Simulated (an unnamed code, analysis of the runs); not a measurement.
# A single-molecule junction: 2,6-anthraquinone with thiolate ends, between Au (111) faces with adatoms

Wanted: the relaxed junction, T(E), conductance and thermopower.

Main program and level: unnamed code; DFT PBE, plane waves, PAW; relaxation of a junction, electrodes held but for their tips, in the first sound run; inputs show where later runs differ.

Report form: the programs' logs are mostly left out.

## 1. The structure

The cell holds 71 atoms: 47 Au, 2 S, 14 C, 2 O and 6 H. Cell: a = 8.825 Å, b = 8.825 Å, c = 27.226 Å, α = 90.0°, β = 90.0°, γ = 60.0°. Electrodes: Au (111) 3x3 face with an adatom; the apex atoms were set 13.152 Å apart; the free molecule is O=C1c2ccc(S)cc2C(=O)c2ccc(S)cc21. Regions: lower lead, 28 atoms (28 Au); bridge, 24 atoms (2 S, 14 C, 2 O and 6 H); upper lead, 19 atoms (19 Au). The structure is stacked along c, and the current runs across the ab planes.

## 2. Relaxation of the scattering region

The bridge and the electrodes' tips relax, while 45 atoms stay at the lead's spacing, so that the ends still repeat as a lead.

input.yaml

```yaml
crystal:
  lattice:
    - [8.8246926292, 0.0, 0.0]
    - [4.4123463146, 7.6424079975, 0.0]
    - [0.0, 0.0, 27.2262976495]
  atoms:
    - { symbol: Au, position: [0.833333333, 0.833333333, 0.0] }
    - { symbol: Au, position: [0.833333333, 0.166666667, 0.0] }
    - { symbol: Au, position: [0.833333333, 0.5, 0.0] }
    - { symbol: Au, position: [0.166666667, 0.833333333, 0.0] }
    - { symbol: Au, position: [0.166666667, 0.166666667, 0.0] }
    - { symbol: Au, position: [0.166666667, 0.5, 0.0] }
    - { symbol: Au, position: [0.5, 0.833333333, 0.0] }
    - { symbol: Au, position: [0.5, 0.166666667, 0.0] }
[... 59 atom lines left out ...]
    - { symbol: Au, position: [0.722222222, 0.055555556, 0.911784659] }
    - { symbol: Au, position: [0.055555556, 0.388888889, 0.911784659] }
    - { symbol: Au, position: [0.055555556, 0.722222222, 0.911784659] }
    - { symbol: Au, position: [0.055555556, 0.055555556, 0.911784659] }
kpoints:
  mp_grid: { grid: [2, 2, 1] }
scf:
  occupations: { method: fermi_dirac, width: 0.1 }
hamiltonian:
  xc: pbe
relax:
  constraints:
    - { sites: [0, 1, 2, 3, 4, 5, 6, 7, 8, 9, 10, 11, 12, 13, 14, 15, 16, 17, 18, 19, 20, 21, 22, 23, 24, 25, 26, 53, 54, 55, 56, 57, 58, 59, 60, 61, 62, 63, 64, 65, 66, 67, 68, 69, 70] }
  f_tol: 0.05
  max_steps: 35
```

Launch:

```console
dft run input.yaml --threads 8 --pin off --max-ram 16384MiB --backend cpu --events-out ev --progress --plain --runs-dir out
```

It took 28 min on 8 threads of Arm Neoverse N1, shared host; peak memory 12 GiB; 3.6 h of CPU time.

This run has no spin polarisation although its electron count is odd.

The steps of the relaxation:

```csv
step,energy less that of the first step (eV),largest force component (eV/Å)
1,0.0000,0.8372
2,-0.1902,0.8096
3,-0.2721,0.3117
4,-0.2946,0.1294
5,-0.3022,0.0587
6,-0.3107,0.1493
7,-0.3237,0.1597
8,-0.3345,0.1200
9,-0.3418,0.1606
10,-0.3484,0.1269
11,-0.3566,0.1275
12,-0.3615,0.1164
13,-0.3640,0.0951
14,-0.3672,0.0957
15,-0.3693,0.0975
16,-0.3702,0.1123
17,-0.3707,0.0878
18,-0.3712,0.0226
19,-0.3712,0.0219
```

The atoms that moved most (Å):

```
atom      dx      dy      dz  length
 S29   1.333  -0.668   0.012   1.492
 S46  -1.333   0.668  -0.012   1.492
 H47   1.107  -0.136   0.517   1.229
 H50  -1.107   0.136  -0.517   1.229
 C30   0.956  -0.343   0.060   1.017
 C38  -0.956   0.343  -0.060   1.017
 C31   0.915  -0.143   0.364   0.995
 C39  -0.915   0.143  -0.364   0.995
```

Numbers from this step:

```
energy at zero smearing : -624553.9528 eV
```

The largest force component on a free atom ends at 0.022 eV/Å, under the limit of 0.05. The apex atoms end 13.31 Å apart, and their nearest bridge atoms lie at 2.30 Å (Au–S) and 2.30 Å (Au–S).

## 3. The open system

This step: DFT PBE, plane waves, PAW; transmission of a junction between electrodes (unnamed code).

The cell is now read as a scatterer between two semi-infinite leads, named by two sites one period apart. The scattering states in its self-consistent potential are matched to the leads' states at each energy. A mesh across the current samples the surface zone of the faces.

input.yaml

```yaml
crystal:
  lattice:
    - [8.8246926292, 0.0, 0.0]
    - [4.4123463146, 7.6424079975, 0.0]
    - [0.0, 0.0, 27.2262976495]
  atoms:
    - { symbol: Au, position: [0.833333333, 0.833333333, 0.0] }
    - { symbol: Au, position: [0.833333333, 0.166666667, 0.0] }
    - { symbol: Au, position: [0.833333333, 0.5, 0.0] }
    - { symbol: Au, position: [0.166666667, 0.833333333, 0.0] }
    - { symbol: Au, position: [0.166666667, 0.166666667, 0.0] }
    - { symbol: Au, position: [0.166666667, 0.5, 0.0] }
    - { symbol: Au, position: [0.5, 0.833333333, 0.0] }
    - { symbol: Au, position: [0.5, 0.166666667, 0.0] }
[... 59 atom lines left out ...]
    - { symbol: Au, position: [0.722222222, 0.055555556, 0.911784659] }
    - { symbol: Au, position: [0.055555556, 0.388888889, 0.911784659] }
    - { symbol: Au, position: [0.055555556, 0.722222222, 0.911784659] }
    - { symbol: Au, position: [0.055555556, 0.055555556, 0.911784659] }
kpoints:
  mp_grid: { grid: [4, 4, 1] }
scf:
  occupations: { method: fermi_dirac, width: 0.1 }
hamiltonian:
  xc: pbe
output:
  transmission:
    leads: [[62, 8]]
    e_range: [-1.26, 1.26]
    de: 0.035
    kmesh: [4, 4]
  dos: { projected: true, e_range: [-5, 4] }
  write_potential: true
  write_density: true
  volumetric_format: npy
  elf: true
```

Wall time 3.1 h (8 threads); peak memory 12 GiB.

Numbers from this step:

| Quantity | Value |
| --- | --- |
| energy at zero smearing | -624555.8011 eV |
| transmission at the energy nearest the Fermi level, one spin | 0.006242 |
| step of the lead's Hamiltonian | 38.9 meV |
| conductance of the junction | 0.006936 G₀ |
| conductance of the bulk lead, a 3×3 cell, mean over the mesh | 7.651 G₀ |
| channels of the bulk lead, one spin, mean over the mesh | 7.688 |

The transmission, one spin by energy, zero at the Fermi level:

```
energy (eV)  transmission, one spin
      -1.26                  0.0529
      -1.16                  0.0754
      -1.01                   0.117
      -0.91                   0.130
      -0.77                   0.144
      -0.70                   0.887
      -0.67                   0.418
      -0.53                   0.495
      -0.46                   0.767
      -0.42                   0.497
      -0.32                  0.0498
      -0.17                  0.0178
      -0.07                  0.0124
       0.00                 0.00624
       0.07                 0.00399
       0.17                 0.00242
       0.32                 0.00195
       0.42                 0.00262
       0.53                  3.5e-4
       0.67                  1.5e-4
       0.77                  1.8e-4
       0.91                  5.3e-4
       1.01                 0.00132
       1.16                 0.00477
       1.26                  0.0161
```

The open channels of the lead, one spin by energy, zero at the Fermi level:

```
energy (eV)  open channels of the lead, one spin
      -1.26                                 5.69
      -1.19                                 5.69
      -1.12                                 5.69
      -1.05                                 5.69
      -0.98                                 5.69
      -0.91                                 5.69
      -0.84                                 5.69
      -0.77                                 5.69
      -0.70                                 5.69
      -0.63                                 5.81
      -0.59                                 5.81
      -0.53                                 5.81
      -0.46                                 5.81
      -0.39                                 6.56
      -0.32                                 6.44
      -0.24                                 7.69
      -0.17                                 7.69
      -0.10                                 7.69
      -0.04                                 7.69
       0.00                                 7.69
       0.04                                 7.44
       0.10                                 7.69
       0.17                                 7.69
       0.24                                 7.69
       0.32                                 7.31
       0.39                                 7.31
       0.46                                 7.31
       0.53                                 7.31
       0.59                                 7.31
       0.63                                 7.31
       0.70                                 7.31
       0.77                                 7.31
       0.84                                 7.31
       0.91                                 7.31
       0.98                                 7.31
       1.05                                 8.06
       1.12                                 8.06
       1.19                                 8.06
       1.26                                 7.88
```

The planar mean of the electrostatic potential energy, less the Fermi level by z:

```csv
z (Å),"planar mean of the electrostatic potential energy, less the Fermi level (eV)"
0,-16.2
1,0.0402
2,-12.6
3,-8.27
4,-3.03
5,-15.0
6,2.48
7,2.84
8,3.83
9,4.12
10,2.98
11,3.17
12,2.92
13,2.47
14,2.83
15,2.76
16,3.36
17,2.70
18,4.41
19,3.73
20,3.01
21,3.06
22,-11.8
23,-8.52
24,-2.81
25,-15.5
26,0.851
27,-14.9
```

Projected DOS an atom over height of the atomic layer and energy from the Fermi level.  broadened by a Gaussian of 0.15 eV, since few k-points sample the long cell.

Values in states/eV, 12 rows by 16 columns, each cell a mean:
```
0.27 0.23 0.20 0.10 0.03 0.04 0.03 0.13 0.21 0.10 0.02 0.05 0.02 0.13 0.22 0.23
0.18 0.20 0.22 0.15 0.01 0.01 0.00 0.01 0.01 0.01 0.00 0.01 0.01 0.19 0.22 0.20
0.21 0.27 0.27 0.43 0.01 0.03 0.01 0.03 0.03 0.03 0.01 0.02 0.03 0.46 0.27 0.27
0.30 0.27 0.45 1.57 0.04 0.11 0.05 0.28 0.44 0.20 0.04 0.07 0.11 1.59 0.40 0.26
0.22 0.27 0.54 0.85 0.06 0.13 0.09 0.55 0.93 0.38 0.06 0.11 0.08 0.94 0.46 0.26
0.87 0.86 0.76 0.23 0.20 0.56 0.39 0.35 0.24 0.38 0.35 0.39 0.09 0.37 0.81 0.84
2.36 2.52 2.31 0.40 0.17 0.20 0.19 0.27 0.17 0.29 0.15 0.24 0.08 0.88 2.40 2.49
1.77 2.34 3.52 0.78 0.09 0.04 0.08 0.13 0.10 0.14 0.06 0.10 0.07 1.63 3.25 2.17
2.15 2.14 3.15 0.73 0.13 0.16 0.18 0.21 0.19 0.21 0.16 0.17 0.12 1.48 2.96 1.95
2.01 2.39 2.62 0.58 0.34 0.42 0.33 0.30 0.29 0.30 0.32 0.41 0.27 1.10 2.68 2.20
2.73 2.56 2.19 0.51 0.27 0.29 0.18 0.22 0.27 0.20 0.16 0.34 0.21 0.93 2.28 2.60
2.27 1.97 1.72 0.54 0.25 0.28 0.19 0.57 0.99 0.39 0.15 0.33 0.17 0.85 1.78 2.00
```
Columns: height of the atomic layer (Å) from 0 to 24.8 (not evenly spaced); rows upwards: energy from the Fermi level (eV) from -4.97 to 1.47.

Valence density in the cb plane at fractional x = 0.389, with atoms of Au and C and S and H within 0.2 Å of it. It is the smooth field of the valence electrons, not physical close to the nuclei.

Ten steps, logarithmic in the rise over the least value, from '0' (0 e/Å³) to '9' (12 e/Å³), each cell a mean:
```
00000000000000000000000000000001233322356643
00000000000000000000000000000001345432223322
00000000000000000000001111000002355432122221
00000000000000000000012332100001344422234432
00000000000000000001124444310001233222367753
00000000000000001122234444310001122212589974
00000000000011112334445434421101111112589985
00000000000122222455555444322111122222479974
00000000001233322455554333333322233322356643
00001111112455322345532222355432355432223322
01112233334555421234321112356533355432122221
12222344555555421122210011345432344422234432
23333345555554321111100001233322233222367753
24443234554333211000000000111111122212589974
35542123432211100000000000000001111112589985
24431111221000000000000000000001122222479974
12210000100000000000000000000001233322356643
00000000000000000000000000000001345422223322
00000000000000000000000000000012355432122221
00000000000000000000000000000001344422234432
00000000000000000000000000000001233222367753
00000000000000000000000000000001122212589974
00000000000000000000000000000000111112589985
00000000000000000000000000000001122222479974
```
Columns run along c (16.0 Å, from fractional 0.37 to 0.96 of the cell), rows up along b (8.8 Å). Atoms in or near the plane, at fractional coordinates: C at (0.63, 0.64), C at (0.54, 0.53), S at (0.69, 0.73), H at (0.39, 0.37), Au at (0.91, 0.39), Au at (0.91, 0.72), Au at (0.91, 0.06).

Electrostatic potential energy in the cb plane at fractional x = 0.389, with atoms of Au and C and S and H within 0.2 Å of it. With pseudopotentials it is smooth inside the atoms' cores, unlike the true potential.

Ten even steps from '0' (-41 eV) to '9' (13 eV), each cell a mean:
```
99999999999999999999999999999877899753368988
99999999999999999999999999999755789987889986
99999999999999999999999999998754689998899875
99999999999999999998778999999866789887789986
99999999999999999986335899999888898742268988
99999999999999999873222699999999998400027999
99999999999999976662232699999999998300016999
99999999999999840055224789999999998500037999
99999999988898720047777887899877899753368988
99999999756889852279998755688755789987889986
99988888401689987899998744688754689998899875
99877436300589999999999865788766789887789986
88875004533799999999999888899888898742268988
78886105888999999999999999999999998400027999
78998668999999999999999999999999998300016999
89999999999999999999999999999999998500037999
99999999999999999999999999999877899753368988
99999999999999999999999999999755789987889986
99999999999999999999999999998754689998899875
99999999999999999999999999999866789887789986
99999999999999999999999999999888898742268988
99999999999999999999999999999999998400027999
99999999999999999999999999999999998300016999
99999999999999999999999999999999998500037999
```
Columns run along c (16.0 Å, from fractional 0.41 to 1.00 of the cell; values clipped at the 3rd and 97th percentile), rows up along b (8.8 Å). Atoms in or near the plane, at fractional coordinates: C at (0.63, 0.64), C at (0.54, 0.53), S at (0.69, 0.73), Au at (0.91, 0.39), Au at (0.91, 0.72), Au at (0.91, 0.06).

ELF in the cb plane at fractional x = 0.389, with atoms of Au and C and S and H within 0.2 Å of it. It is the smooth field of the valence electrons, not physical close to the nuclei.

Ten even steps from '0' (0.00 × 1e-1) to '9' (9.96 × 1e-1), each cell a mean:
```
44321000000000000000000000000000000012220000
22211000000000000000000000000000000024553100
22110000000000000000000000000000000146886300
32221000000000000000000000000011100158998610
54322100000000000000000000001123321257888730
65432100000000000000000000122234554566247730
76432111100000000000000001233335776786126731
65432222211000000000100002454324763588568632
44322233221000000012220003676312541377676323
22222343321000012234442124687410365654343234
22223443221000134555566446545410267741122344
32222343221000145565578668614521146520012344
54322332222100256654478458856642234310012233
65422222223200279863246447766642222100001222
76431111245410399972014555434432111000001111
65421000257510399972002442111211100000000000
44321000257620289961001221000000000000000000
22211000146520048730000110000000000000000000
22110000024410013200000000000000000000000000
32211000002200000000000000000000000000000000
54321000000000000000000000000000000000000000
65432100000000000000000000000000000000000000
76432100000000000000000000000000000000000000
65432100000000000000000000000000000000000000
```
Columns run along c (16.0 Å, from fractional 0.18 to 0.76 of the cell), rows up along b (8.8 Å). Atoms in or near the plane, at fractional coordinates: Au at (0.18, 0.06), Au at (0.18, 0.39), Au at (0.18, 0.72), C at (0.63, 0.64), C at (0.54, 0.53), S at (0.69, 0.73), H at (0.39, 0.37).

By hand: the program gives 7.9690 × 10^11 S/m² over the cell's cross-section of 67.44 Å² = 6.744 × 10^-19 m², so one cell conducts 5.374 × 10^-7 S. Divided by G0 = 2e²/h = 7.748 × 10^-5 S this is 0.00694 G0, a resistance of 1861 kΩ.

The conductance is 0.00694 G₀. The value hangs on where a semilocal functional puts the molecule's levels, which is known only roughly. The lead's Hamiltonian steps by 38.9 meV, which the program calls too much for a lead. The largest term of the program's error estimate is 135 %, from the k-mesh.

## 4. Conductance and thermopower from T(E)

This step: Landauer integrals over the computed T(E), interpolated linearly between its energies (analysis of the runs above).

Conductance and thermopower are moments of T(E) over the thermal window; sliding the window along E stands for a gate that leaves T(E) rigid.

Numbers from this step:

| Quantity | Value |
| --- | --- |
| conductance at 300 K, interpolated from T(E) | 0.007037 G₀ |
| thermopower at 300 K | 59.71 μV/K |
| Lorenz number over L0 | 1.086 |

T(E) held rigid; rough near sharp steps of T(E). The conductance at 300 K by shift of the leads' level:

shift of the leads' level (eV), log10 conductance at 300 K (G₀) and a bar from the least value:
```
   -0.900       -0.9 ######################
   -0.850       -0.9 ######################
   -0.800       -0.7 ########################
   -0.700       -0.3 #############################
   -0.650       -0.4 ############################
   -0.600       -0.5 ###########################
   -0.550       -0.4 ############################
   -0.450       -0.2 ##############################
   -0.400       -0.4 ############################
   -0.350       -0.8 #######################
   -0.300       -1.2 ##################
   -0.200       -1.7 ############
   -0.150       -1.7 ###########
   -0.100       -1.8 ##########
   -0.050       -2.0 #########
    0.050       -2.3 ####
    0.100       -2.4 ###
    0.150       -2.6 ##
    0.200       -2.6 
    0.300       -2.7 
    0.350       -2.6 #
    0.400       -2.6 #
```

T(E) held rigid; rough near sharp steps of T(E). The thermopower at 300 K by shift of the leads' level:

shift of the leads' level (eV), thermopower at 300 K (μV/K) and a bar from the least value:
```
   -0.900         -5 ##########
   -0.850        -27 #######
   -0.800        -78 
   -0.750        -76 
   -0.700         -9 #########
   -0.650         39 ################
   -0.600         -1 ###########
   -0.550        -47 ####
   -0.500        -24 ########
   -0.450         28 ###############
   -0.400         87 #######################
   -0.350        133 #############################
   -0.300        140 ##############################
   -0.250        101 #########################
   -0.200         50 ##################
   -0.150         26 ##############
   -0.100         36 ################
   -0.050         55 ##################
    0.000         60 ###################
    0.050         51 ##################
    0.100         42 ################
    0.150         36 ################
    0.200         29 ###############
    0.250          6 ############
    0.300        -25 #######
    0.350        -18 ########
    0.400         32 ###############
```

(Part 1 of 2 ends here.)

[Logs are printed without paths, hosts, clocks, repeated set-up lines and the standing remarks that a program may print on its own settings, such as how far it seeks lower states.]

[Hosts, paths, dates, database ids (printed as entryN), source tags and the programs' standing remarks are cut or masked in the printed files.]
